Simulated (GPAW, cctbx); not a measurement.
# Reading charge transfer from structure factors

AgAsS3, Pm-3m (no. 221), a = 4.7994 Å, b = 4.7994 Å, c = 4.7994 Å, α = 90.00°, β = 90.00°, γ = 90.00°.

```
atom  mult.    x    y    z
 Ag1      1    0    0    0
 As1      1  1/2  1/2  1/2
  S1      3    0  1/2  1/2
```

The cell comes from substitution in a known structure type and wasn't matched to any measured phase.

Absolute values of the static structure factors of the conventional cell from DFT (PBE, GPAW) against free spherical atoms, in electrons:

```
hkl  d (Å)  free atoms  crystal
010  4.799        0.61     0.67
011  3.394       57.02    56.66
111  2.771       47.26    47.46
020  2.400       96.22    96.28
021  2.146        0.82     0.84
121  1.959       49.18    49.25
022  1.697       82.93    82.85
122  1.600        0.59     0.72
030  1.600        0.59     0.66
031  1.518       44.01    44.10
```

**Question.** Which way does charge move, and which reflections show it best?

Project each element's phase sum on the total phase. At low angle |F| should rise if density moves to atoms that scatter in phase and fall if it moves to atoms that scatter against it.

| hkl | Ag in phase | As in phase | S in phase | change (e) | (%) |
| --- | --- | --- | --- | --- | --- |
| 010 | -1.0 | +1.0 | +1.0 | +0.05 | +8.1 |
| 011 | +1.0 | +1.0 | -1.0 | -0.36 | -0.6 |
| 111 | +1.0 | -1.0 | +3.0 | +0.21 | +0.4 |
| 020 | +1.0 | +1.0 | +3.0 | +0.06 | +0.1 |
| 021 | +1.0 | -1.0 | -1.0 | +0.02 | +2.9 |
| 121 | +1.0 | +1.0 | -1.0 | +0.08 | +0.2 |
| 022 | +1.0 | +1.0 | +3.0 | -0.08 | -0.1 |
| 122 | +1.0 | -1.0 | -1.0 | +0.13 | +22.8 |

Low-angle reflections that set elements apart and change by more than 0.05 e: 011, 111 and 121. The real-space density gives Voronoi charges Ag +0.30, As +0.29, S -0.20 e. The signs that these charges predict hold for 011 and 111 and fail for 121, so the simple rule can't give the direction here. The reflections see the density near the nuclei and the atoms' change of size and shape; Voronoi cells count what crosses the midplanes.

Run times and hardware (AgAsS3), on shared hosts:

| program | run | level | atoms | k-mesh | cutoff | hardware | wall time |
| --- | --- | --- | --- | --- | --- | --- | --- |
| GPAW | relaxation | PBE | 5 | 3×3×3 | 570 eV | 4 MPI ranks of Intel Xeon Platinum 8259CL at 2.50GHz (Skylake/Cascade Lake) | 16 s |
| GPAW | SCF and density | PBE | 5 | 4×4×4 | 450 eV | 4 MPI ranks of Intel Xeon Platinum 8259CL at 2.50GHz (Skylake/Cascade Lake) | 11 s |
| cctbx | structure factors | – | – | – | – | 1 thread of Intel Xeon Platinum 8259CL at 2.50GHz (Skylake/Cascade Lake) | 0.3 s |

Each time is that of one step. Some steps read the files of earlier runs, which need not all be listed here.

[Outputs are excerpts: Python notices, other lines and further rows are left out; steps that failed or that the build refused (PBEsol, TPSS) are not shown.]

[Logs are printed without paths, hosts, clocks, repeated set-up lines and the standing remarks that a program may print on its own settings, such as how far it seeks lower states.]
